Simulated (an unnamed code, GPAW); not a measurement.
# Cutoff, mesh and smearing for I/Ta(110)

Wanted: a convergence study on the slab I/Ta(110).

Main program and level: GPAW 26.7.0 and the unnamed code; unnamed-code plane waves; slab in vacuum with a dipole correction, relaxation; PAW set soft_1, in the first sound run; inputs show where later runs differ.

Most raw output is cut from this account.

### Step 1. Set-up

The cell holds 17 atoms: 16 Ta and 1 I. Cell: a = 5.733 Å, b = 5.733 Å, c = 25.812 Å, α = 90.0°, β = 90.0°, γ = 70.5°. Vacuum lies along c.

### Step 2. Relaxation

Forces are removed first; all later runs use this geometry. The lowest 8 atoms are held at bulk positions and keep their forces.

input.yaml

```yaml
crystal:
  lattice:
    - [4.6810468915, -3.31, 0.0]
    - [4.6810468915, 3.31, 0.0]
    - [0.0, 0.0, 25.812225323]
  atoms:
    - { symbol: Ta, position: [0.0, 0.0, 0.3099306588] }
    - { symbol: Ta, position: [0.25, 0.25, 0.4006056555] }
    - { symbol: Ta, position: [0.0, 0.0, 0.4912806522] }
    - { symbol: Ta, position: [0.25, 0.25, 0.5819556489] }
    - { symbol: Ta, position: [0.0, 0.5, 0.3099306588] }
    - { symbol: Ta, position: [0.25, 0.75, 0.4006056555] }
    - { symbol: Ta, position: [0.0, 0.5, 0.4912806522] }
    - { symbol: Ta, position: [0.25, 0.75, 0.5819556489] }
    - { symbol: Ta, position: [0.5, 0.0, 0.3099306588] }
    - { symbol: Ta, position: [0.75, 0.25, 0.4006056555] }
    - { symbol: Ta, position: [0.5, 0.0, 0.4912806522] }
    - { symbol: Ta, position: [0.75, 0.25, 0.5819556489] }
    - { symbol: Ta, position: [0.5, 0.5, 0.3099306588] }
    - { symbol: Ta, position: [0.75, 0.75, 0.4006056555] }
    - { symbol: Ta, position: [0.5, 0.5, 0.4912806522] }
    - { symbol: Ta, position: [0.75, 0.75, 0.5819556489] }
    - { symbol: I, position: [0.0, 0.0, 0.6900693412] }
kpoints:
  mp_grid: { grid: [6, 6, 1] }
hamiltonian:
  xc: pbe
  pseudopotentials: { kind: paw, paw: { folder: soft_1 } }
scf:
  occupations: { method: fermi_dirac, width: 0.1 }
efield:
  axis: 3
  dipole_correction: true
  ramp_width: 0.05
relax:
  f_tol: 0.02
  max_steps: 60
  constraints: [{ sites: [0, 1, 4, 5, 8, 9, 12, 13] }]
output:
  write_potential: true
  write_density: true
  volumetric_format: npy
```

Launch:

```
$ dft run input.yaml --threads 4 --pin off --max-ram 8192MiB --backend cpu --events-out ev --progress --plain --runs-dir out
```

The job ended after 4.6 min (4 threads of Arm Neoverse V1, shared host; peak memory 2.6 GiB).

Relaxation path:

| step | energy less that of the first step (eV) | largest force component (eV/Å) |
| --- | --- | --- |
| 1 | 0.0000 | 1.6172 |
| 2 | -0.3975 | 1.3764 |
| 3 | -0.6279 | 0.6820 |
| 4 | -0.7217 | 0.0841 |
| 5 | -0.7254 | 0.0454 |
| 6 | -0.7273 | 0.0086 |

Forces are held to the 4 operations that the run works with; a distortion that breaks them can't arise in this run.

The atoms that moved most (Å):

| atom | dx | dy | dz | length |
| --- | --- | --- | --- | --- |
| I17 | 0.000 | 0.000 | -0.617 | 0.617 |
| Ta8 | 0.000 | -0.155 | -0.038 | 0.159 |
| Ta12 | 0.000 | 0.155 | -0.038 | 0.159 |
| Ta16 | 0.005 | 0.000 | -0.079 | 0.079 |
| Ta4 | -0.005 | 0.000 | -0.079 | 0.079 |
| Ta15 | 0.000 | 0.000 | -0.059 | 0.059 |
| Ta3 | 0.000 | 0.000 | 0.043 | 0.043 |

The relaxed structure:

```cif
data_structure
_symmetry_space_group_name_H-M 'P 1'
_symmetry_Int_Tables_number 1
_cell_length_a 5.7331
_cell_length_b 5.7331
_cell_length_c 25.8122
_cell_angle_alpha 90.000
_cell_angle_beta 90.000
_cell_angle_gamma 70.529
_cell_volume 799.88
loop_
_atom_site_label
_atom_site_type_symbol
_atom_site_fract_x
_atom_site_fract_y
_atom_site_fract_z
_atom_site_occupancy
Ta1 Ta 0.00000 0.00000 0.30993 1
Ta2 Ta 0.25000 0.25000 0.40061 1
Ta3 Ta 0.00000 0.00000 0.49295 1
Ta4 Ta 0.24948 0.24948 0.57891 1
Ta5 Ta 0.00000 0.50000 0.30993 1
Ta6 Ta 0.25000 0.75000 0.40061 1
Ta7 Ta 0.00000 0.50000 0.49140 1
Ta8 Ta 0.27339 0.72661 0.58048 1
Ta9 Ta 0.50000 0.00000 0.30993 1
Ta10 Ta 0.75000 0.25000 0.40061 1
Ta11 Ta 0.50000 0.00000 0.49140 1
Ta12 Ta 0.72661 0.27339 0.58048 1
Ta13 Ta 0.50000 0.50000 0.30993 1
Ta14 Ta 0.75000 0.75000 0.40061 1
Ta15 Ta 0.50000 0.50000 0.48901 1
Ta16 Ta 0.75052 0.75052 0.57891 1
I17 I 0.00000 0.00000 0.66618 1
```

This step gave:

```
free energy             : -166438.3335 eV
smearing term TS        : 0.7022 eV
symmetry operations     : 4
upper work function     : 3.848 eV
lower work function     : 4.800 eV
dipole along the normal : 0.1631 e·Å
dipole field            : 0.03689 V/Å
vacuum level above      : 8.511 eV
vacuum level below      : 9.463 eV
```

The electrostatic potential energy of an electron (with the applied field's), less the Fermi level, planar mean oscillates, so the rows of the table below give means over windows of 1 Å about each position, cut where the curve ends. Its maxima inside the range that stand out by 2 % of the span (Å: eV): 1.3: 4.80, 9.2: -1.29, 11.5: -1.34, 13.8: -1.88, 16.3: -0.341. Its minima: 8.0: -18.3, 10.3: -18.1, 12.6: -18.0, 14.9: -18.2, 16.8: -1.04.

The electrostatic potential energy of an electron (with the applied field's), less the Fermi level, planar mean by z; means over each step:

| z (Å) | electrostatic potential energy of an electron (with the applied field's), less the Fermi level, planar mean (eV) |
| --- | --- |
| 0 | 4.51 |
| 1 | 4.79 |
| 2 | 4.80 |
| 3 | 4.80 |
| 4 | 4.79 |
| 5 | 4.71 |
| 6 | 3.92 |
| 7 | -2.88 |
| 8 | -15.9 |
| 9 | -4.23 |
| 10 | -13.3 |
| 11 | -8.40 |
| 12 | -8.05 |
| 13 | -13.5 |
| 14 | -4.88 |
| 15 | -16.0 |
| 16 | -3.49 |
| 17 | -0.872 |
| 18 | 1.33 |
| 19 | 3.69 |
| 20 | 3.84 |
| 21 | 3.85 |
| 22 | 3.85 |
| 23 | 3.85 |
| 24 | 3.85 |
| 25 | 3.89 |

The valence density, planar mean oscillates, so the rows of the table below give means over windows of 2.29 Å about each position, cut where the curve ends. Its maxima inside the range that stand out by 2 % of the span (Å: e/Å³): 8.0: 1.25, 10.3: 1.24, 12.6: 1.23, 14.9: 1.25, 17.2: 0.510. Its minima: 9.2: 0.275, 11.5: 0.274, 13.8: 0.294, 16.3: 0.154.

Valence density, planar mean against z; means over each step:

z (Å), valence density, planar mean (e/Å³) and a bar:
```
     1.15       0.00 
     3.44       0.00 
     5.72       0.03 #
     8.02       0.71 #############################
    10.30       0.73 ##############################
    12.59       0.73 ##############################
    14.88       0.72 ##############################
    17.18       0.26 ###########
    19.46       0.01 
    21.75       0.00
```

The relaxation lowered the energy of the cell by 0.727 eV.

### Step 3. The slab's potential

With the geometry fixed, the planar mean of the potential gives the vacuum level on each side.

This step: GPAW, PAW setups; slab in vacuum (GPAW 26.7.0).

run.py

```python
import json
import numpy as np
from ase import Atoms
from gpaw import GPAW, PW

slab = Atoms(
    ['Ta', 'Ta', 'Ta', 'Ta', 'Ta', 'Ta', 'Ta', 'Ta', 'Ta', 'Ta', 'Ta', 'Ta', 'Ta', 'Ta', 'Ta', 'Ta', 'I'],
    positions=[
        [0.00000, 0.00000, 8.00000],
        [2.34052, 0.00000, 10.34052],
        [0.00000, 0.00000, 12.72407],
        [2.33569, -0.00000, 14.94288],
        [2.34052, 1.65500, 8.00000],
        [4.68105, 1.65500, 10.34052],
        [2.34052, 1.65500, 12.68420],
        [4.68105, 1.50013, 14.98359],
        [2.34052, -1.65500, 8.00000],
        [4.68105, -1.65500, 10.34052],
        [2.34052, -1.65500, 12.68420],
        [4.68105, -1.50013, 14.98359],
        [4.68105, 0.00000, 8.00000],
        [7.02157, 0.00000, 10.34052],
        [4.68105, 0.00000, 12.62232],
        [7.02640, -0.00000, 14.94288],
        [0.00000, 0.00000, 17.19561]],
    cell=[[4.68105, -3.31, 0.0], [4.68105, 3.31, 0.0], [0.0, 0.0, 25.81223]],
    pbc=[True, True, False])

slab.calc = GPAW(mode=PW(400), xc='PBE', kpts={'size': (6, 6, 1), 'gamma': True},
                 occupations={'name': 'fermi-dirac', 'width': 0.1}, nbands='160%',
                 convergence={'density': 1e-05}, maxiter=200,
                 poissonsolver={'dipolelayer': 'xy'},
                 symmetry={'tolerance': 1e-3}, txt='slab.txt')
result = {}
energy = slab.get_potential_energy()
fermi = slab.calc.get_fermi_level()
v = slab.calc.get_electrostatic_potential().mean((0, 1)) - fermi
n = slab.calc.get_pseudo_density().mean((0, 1))
L = slab.cell[2, 2]
z = np.arange(len(v)) * L / len(v)
low, high = slab.positions[:, 2].min(), slab.positions[:, 2].max()
below, above = np.interp([low - 5.8, high + 5.8], z, v)
slopes = [np.interp(x, z, np.gradient(v, z)) for x in (low - 5.8, high + 5.8)]
eps = np.array([[slab.calc.get_eigenvalues(k, s) for k in range(len(slab.calc.get_ibz_k_points()))]
                for s in range(slab.calc.get_number_of_spins())]) - fermi
top, bottom = eps[eps < 0].max(), eps[eps > 0].min()
dipole = slab.get_dipole_moment()[2]
print(f'energy {energy:.4f} eV, Fermi level {fermi:.4f} eV, dipole {dipole:.5f} e A')
print(f'potential 5.8 A off the faces, from the Fermi level: lower {below:.4f} eV, upper {above:.4f} eV')
print(f'slope of the potential there: lower {slopes[0]:.5f}, upper {slopes[1]:.5f} eV/A')
print(f'nearest levels on the mesh: {top:.4f} and {bottom:.4f} eV')
print('magnetic moment', round(slab.get_magnetic_moment(), 3))
result.update(energy=energy, fermi=fermi, dipole=dipole, below=below, above=above, slopes=slopes, edges=[top, bottom],
              z=z.tolist(), v=v.tolist(), n=n.tolist(), positions=slab.positions.tolist(),
              forces=slab.get_forces(apply_constraint=False).tolist(), moments=slab.get_magnetic_moments().tolist())
json.dump(result, open('result.json', 'w'))
```

Launch:

```
$ OMP_NUM_THREADS=1 OPENBLAS_NUM_THREADS=1 python run.py
```

Numbers from this step:

| Quantity | Value |
| --- | --- |
| dipole along the normal | 0.1630 e·Å |
| levels nearest the Fermi level on the mesh | -0.003646, 0.01171 eV from the Fermi level |
| upper work function | 3.845 eV |
| lower work function | 4.798 eV |

The electrostatic potential energy of an electron (without an applied field's), less the Fermi level, planar mean oscillates, so the rows of the table below give means over windows of 2.37 Å about each position, cut where the curve ends. Its maxima inside the range that stand out by 2 % of the span (Å: eV): 9.1: -1.30, 11.5: -1.30, 13.8: -1.88, 16.3: -0.112. Its minima: 8.0: -25.3, 10.3: -25.2, 12.7: -25.1, 14.9: -25.4, 17.2: -5.34.

Electrostatic potential energy of an electron (without an applied field's), less the Fermi level, planar mean against z; means over each step:

| z (Å) | electrostatic potential energy of an electron (without an applied field's), less the Fermi level, planar mean (eV) |
| --- | --- |
| 1.19 | 4.76 |
| 3.56 | 4.79 |
| 5.93 | 3.22 |
| 8.29 | -11.8 |
| 10.67 | -11.6 |
| 13.04 | -11.8 |
| 15.41 | -11.4 |
| 17.77 | -0.302 |
| 20.14 | 3.83 |
| 22.52 | 3.85 |
| 24.89 | 3.87 |

The pseudo valence density, planar mean oscillates, so the rows of the table below give means over windows of 2.37 Å about each position, cut where the curve ends. Its maxima inside the range that stand out by 2 % of the span (Å: e/Å³): 8.0: 1.51, 10.3: 1.50, 12.7: 1.50, 15.1: 1.47, 17.6: 0.124. Its minima: 9.2: 0.281, 11.6: 0.283, 13.8: 0.297, 17.2: 0.0655.

The pseudo valence density, planar mean by z; means over each step:

| z (Å) | pseudo valence density, planar mean (e/Å³) |
| --- | --- |
| 1.19 | 0 |
| 3.56 | 2.1e-4 |
| 5.93 | 0.0433 |
| 8.29 | 0.704 |
| 10.67 | 0.713 |
| 13.04 | 0.721 |
| 15.41 | 0.666 |
| 17.77 | 0.0788 |
| 20.14 | 9.4e-4 |
| 22.52 | 0 |

Force by atom:

| atom | x (eV/Å) | y (eV/Å) | z (eV/Å) | size |
| --- | --- | --- | --- | --- |
| Ta1 | 0.000 | 0.000 | 0.421 | 0.421 |
| Ta2 | 0.005 | 0.000 | -0.331 | 0.331 |
| Ta3 | 0.000 | 0.000 | 0.005 | 0.005 |
| Ta4 | -0.003 | 0.000 | 0.010 | 0.011 |
| Ta5 | 0.000 | 0.000 | 0.367 | 0.367 |
| Ta6 | 0.000 | 0.083 | -0.448 | 0.456 |
| Ta7 | 0.000 | 0.000 | -0.011 | 0.011 |
| Ta8 | 0.000 | -0.006 | -0.010 | 0.012 |
| Ta9 | 0.000 | 0.000 | 0.367 | 0.367 |
| Ta10 | 0.000 | -0.083 | -0.448 | 0.456 |
| Ta11 | 0.000 | 0.000 | -0.011 | 0.011 |
| Ta12 | 0.000 | 0.006 | -0.010 | 0.012 |
| Ta13 | 0.000 | 0.000 | 0.349 | 0.349 |
| Ta14 | -0.005 | 0.000 | -0.331 | 0.331 |
| Ta15 | 0.000 | 0.000 | 0.004 | 0.004 |
| Ta16 | 0.003 | 0.000 | 0.010 | 0.011 |
| I17 | 0.000 | 0.000 | 0.062 | 0.062 |

The potential is flat to 2.0e-4 eV/Å where it is read, so the vacuum is wide enough. The geometry is the other program's minimum; here the largest force on a free atom is 0.062 eV/Å.

### Step 4. Cutoff 200

The cutoff limits how sharply the smooth valence waves can vary, which tells mostly near the atoms.

Changes to run.py since step 3:

```diff
@@ -28,3 +28,3 @@
 
-slab.calc = GPAW(mode=PW(400), xc='PBE', kpts={'size': (6, 6, 1), 'gamma': True},
+slab.calc = GPAW(mode=PW(200), xc='PBE', kpts={'size': (6, 6, 1), 'gamma': True},
                  occupations={'name': 'fermi-dirac', 'width': 0.1}, nbands='160%',
```

The run finished. A setting was moved off its sound value on purpose, so it serves as a test and not as the result.

The fault put into the input: a cutoff under that of the base run: the energy of the cell lies 6.4 eV from the base value (ecut = 200).

Side by side:

| quantity | this run | sound run | difference |
| --- | --- | --- | --- |
| dipole along the normal (e·Å) | 0.16519 | 0.16298 | 0.00222 |
| upper work function (eV) | 3.8495 | 3.8453 | 0.00423 |
| lower work function (eV) | 4.8086 | 4.7976 | 0.0110 |

### Step 5. Cutoff 300

Changes to run.py since step 4:

```diff
@@ -28,3 +28,3 @@
 
-slab.calc = GPAW(mode=PW(200), xc='PBE', kpts={'size': (6, 6, 1), 'gamma': True},
+slab.calc = GPAW(mode=PW(300), xc='PBE', kpts={'size': (6, 6, 1), 'gamma': True},
                  occupations={'name': 'fermi-dirac', 'width': 0.1}, nbands='160%',
```

The run finished. A setting was moved off its sound value on purpose, so it serves as a test and not as the result.

The fault put into the input: a cutoff under that of the base run: the energy of the cell lies 0.97 eV from the base value (ecut = 300).

The two runs compared:

| quantity | this run | sound run | difference |
| --- | --- | --- | --- |
| dipole along the normal (e·Å) | 0.16353 | 0.16298 | 5.6e-4 |
| upper work function (eV) | 3.8459 | 3.8453 | 5.5e-4 |
| lower work function (eV) | 4.8016 | 4.7976 | 0.00395 |

### Step 6. Cutoff 700: ecut = 700

Changes to run.py since step 5:

```diff
@@ -28,3 +28,3 @@
 
-slab.calc = GPAW(mode=PW(300), xc='PBE', kpts={'size': (6, 6, 1), 'gamma': True},
+slab.calc = GPAW(mode=PW(700), xc='PBE', kpts={'size': (6, 6, 1), 'gamma': True},
                  occupations={'name': 'fermi-dirac', 'width': 0.1}, nbands='160%',
```

Numbers from this step:

| Property | Result |
| --- | --- |
| levels nearest the Fermi level on the mesh | -0.003624, 0.01173 eV from the Fermi level |

The electrostatic potential energy of an electron (without an applied field's), less the Fermi level, planar mean oscillates, so the rows of the table below give means over windows of 2.34 Å about each position, cut where the curve ends. Its maxima inside the range that stand out by 2 % of the span (Å: eV): 9.2: -1.30, 11.5: -1.31, 13.8: -1.82, 16.4: -0.113. Its minima: 8.0: -25.4, 10.3: -25.2, 12.7: -25.1, 15.0: -25.3, 17.2: -5.36.

Table of electrostatic potential energy of an electron (without an applied field's), less the Fermi level, planar mean by z; means over each step:

| z (Å) | electrostatic potential energy of an electron (without an applied field's), less the Fermi level, planar mean (eV) |
| --- | --- |
| 1.17 | 4.76 |
| 3.51 | 4.79 |
| 5.85 | 3.49 |
| 8.19 | -11.9 |
| 10.53 | -11.8 |
| 12.87 | -11.8 |
| 15.21 | -11.9 |
| 17.55 | -0.716 |
| 19.89 | 3.81 |
| 22.23 | 3.85 |
| 24.57 | 3.87 |

The pseudo valence density, planar mean oscillates, so the rows of the table below give means over windows of 2.26 Å about each position, cut where the curve ends. Its maxima inside the range that stand out by 2 % of the span (Å: e/Å³): 8.1: 1.48, 10.3: 1.50, 12.7: 1.47, 15.0: 1.51, 17.7: 0.122. Its minima: 9.2: 0.278, 11.5: 0.278, 13.9: 0.297, 17.3: 0.0673.

The pseudo valence density, planar mean by z; means over each step:

z (Å), pseudo valence density, planar mean (e/Å³) and a bar:
```
     3.39       0.00 
     5.65       0.02 #
     7.91       0.70 #############################
    10.17       0.73 ##############################
    12.43       0.73 ##############################
    14.69       0.73 ##############################
    16.95       0.13 #####
    19.21       0.01 #
    21.47       0.00
```

Force by atom:

| atom | x (eV/Å) | y (eV/Å) | z (eV/Å) | size |
| --- | --- | --- | --- | --- |
| Ta1 | 0.000 | 0.000 | 0.420 | 0.420 |
| Ta2 | 0.005 | 0.000 | -0.330 | 0.330 |
| Ta3 | 0.000 | 0.000 | 0.005 | 0.005 |
| Ta4 | -0.003 | 0.000 | 0.010 | 0.010 |
| Ta5 | 0.000 | 0.000 | 0.367 | 0.367 |
| Ta6 | 0.000 | 0.083 | -0.448 | 0.456 |
| Ta7 | 0.000 | 0.000 | -0.011 | 0.011 |
| Ta8 | 0.000 | -0.006 | -0.010 | 0.012 |
| Ta9 | 0.000 | 0.000 | 0.367 | 0.367 |
| Ta10 | 0.000 | -0.083 | -0.448 | 0.456 |
| Ta11 | 0.000 | 0.000 | -0.011 | 0.011 |
| Ta12 | 0.000 | 0.006 | -0.010 | 0.012 |
| Ta13 | 0.000 | 0.000 | 0.349 | 0.349 |
| Ta14 | -0.005 | 0.000 | -0.330 | 0.330 |
| Ta15 | 0.000 | 0.000 | 0.004 | 0.004 |
| Ta16 | 0.003 | 0.000 | 0.010 | 0.010 |
| I17 | 0.000 | 0.000 | 0.061 | 0.061 |

The upper face's work function is 3.845 eV, against 3.845 eV in the first plane-wave PBE run at this geometry.

### Step 7. K mesh 2×2

The mesh in the plane samples the bands: a metal's Fermi level needs it dense, and band edges must lie on it.

Changes to run.py since step 6:

```diff
@@ -28,3 +28,3 @@
 
-slab.calc = GPAW(mode=PW(700), xc='PBE', kpts={'size': (6, 6, 1), 'gamma': True},
+slab.calc = GPAW(mode=PW(400), xc='PBE', kpts={'size': (2, 2, 1), 'gamma': True},
                  occupations={'name': 'fermi-dirac', 'width': 0.1}, nbands='160%',
```

The run finished with changed settings (kpts = [2, 2]); it serves as a test.

The two runs compared:

| quantity | this run | sound run | difference |
| --- | --- | --- | --- |
| dipole along the normal (e·Å) | 0.18504 | 0.16298 | 0.0221 |
| upper work function (eV) | 3.7900 | 3.8453 | -0.0553 |
| lower work function (eV) | 4.8712 | 4.7976 | 0.0736 |

The two runs differ clearly in the dipole along the normal: 0.185 e·Å against 0.163 e·Å.

### Step 8. K mesh 4×4

Changes to run.py since step 7:

```diff
@@ -28,3 +28,3 @@
 
-slab.calc = GPAW(mode=PW(400), xc='PBE', kpts={'size': (2, 2, 1), 'gamma': True},
+slab.calc = GPAW(mode=PW(400), xc='PBE', kpts={'size': (4, 4, 1), 'gamma': True},
                  occupations={'name': 'fermi-dirac', 'width': 0.1}, nbands='160%',
```

The run finished with changed settings (kpts = [4, 4]); it serves as a test.

Side by side:

| quantity | this run | sound run | difference |
| --- | --- | --- | --- |
| dipole along the normal (e·Å) | 0.16476 | 0.16298 | 0.00178 |
| upper work function (eV) | 3.8334 | 3.8453 | -0.0119 |
| lower work function (eV) | 4.7961 | 4.7976 | -0.00147 |

### Step 9. K mesh 9×9: kpts = [9, 9]

Changes to run.py since step 8:

```diff
@@ -28,3 +28,3 @@
 
-slab.calc = GPAW(mode=PW(400), xc='PBE', kpts={'size': (4, 4, 1), 'gamma': True},
+slab.calc = GPAW(mode=PW(400), xc='PBE', kpts={'size': (9, 9, 1), 'gamma': True},
                  occupations={'name': 'fermi-dirac', 'width': 0.1}, nbands='160%',
```

This step gave:

- dipole along the normal: 0.1632 e·Å
- levels nearest the Fermi level on the mesh: -0.002148, 9.88e-4 eV from the Fermi level
- upper work function: 3.844 eV
- lower work function: 4.797 eV

The electrostatic potential energy of an electron (without an applied field's), less the Fermi level, planar mean oscillates, so the rows of the table below give means over windows of 2.37 Å about each position, cut where the curve ends. Its maxima inside the range that stand out by 2 % of the span (Å: eV): 9.1: -1.30, 11.5: -1.30, 13.8: -1.88, 16.3: -0.114. Its minima: 8.0: -25.3, 10.3: -25.2, 12.7: -25.1, 14.9: -25.4, 17.2: -5.35.

Electrostatic potential energy of an electron (without an applied field's), less the Fermi level, planar mean against z; means over each step:

| z (Å) | electrostatic potential energy of an electron (without an applied field's), less the Fermi level, planar mean (eV) |
| --- | --- |
| 1.19 | 4.76 |
| 3.56 | 4.79 |
| 5.93 | 3.21 |
| 8.29 | -11.8 |
| 10.67 | -11.6 |
| 13.04 | -11.8 |
| 15.41 | -11.4 |
| 17.77 | -0.303 |
| 20.14 | 3.83 |
| 22.52 | 3.84 |
| 24.89 | 3.87 |

The upper face's work function is 3.844 eV, against 3.845 eV in the first plane-wave PBE run at this geometry.

(Part 1 of 2 ends here.)

[Logs are printed without paths, hosts, clocks, repeated set-up lines and the standing remarks that a program may print on its own settings, such as how far it seeks lower states.]

[Hosts, paths, dates, database ids (printed as entryN), source tags and the programs' standing remarks are cut or masked in the printed files.]
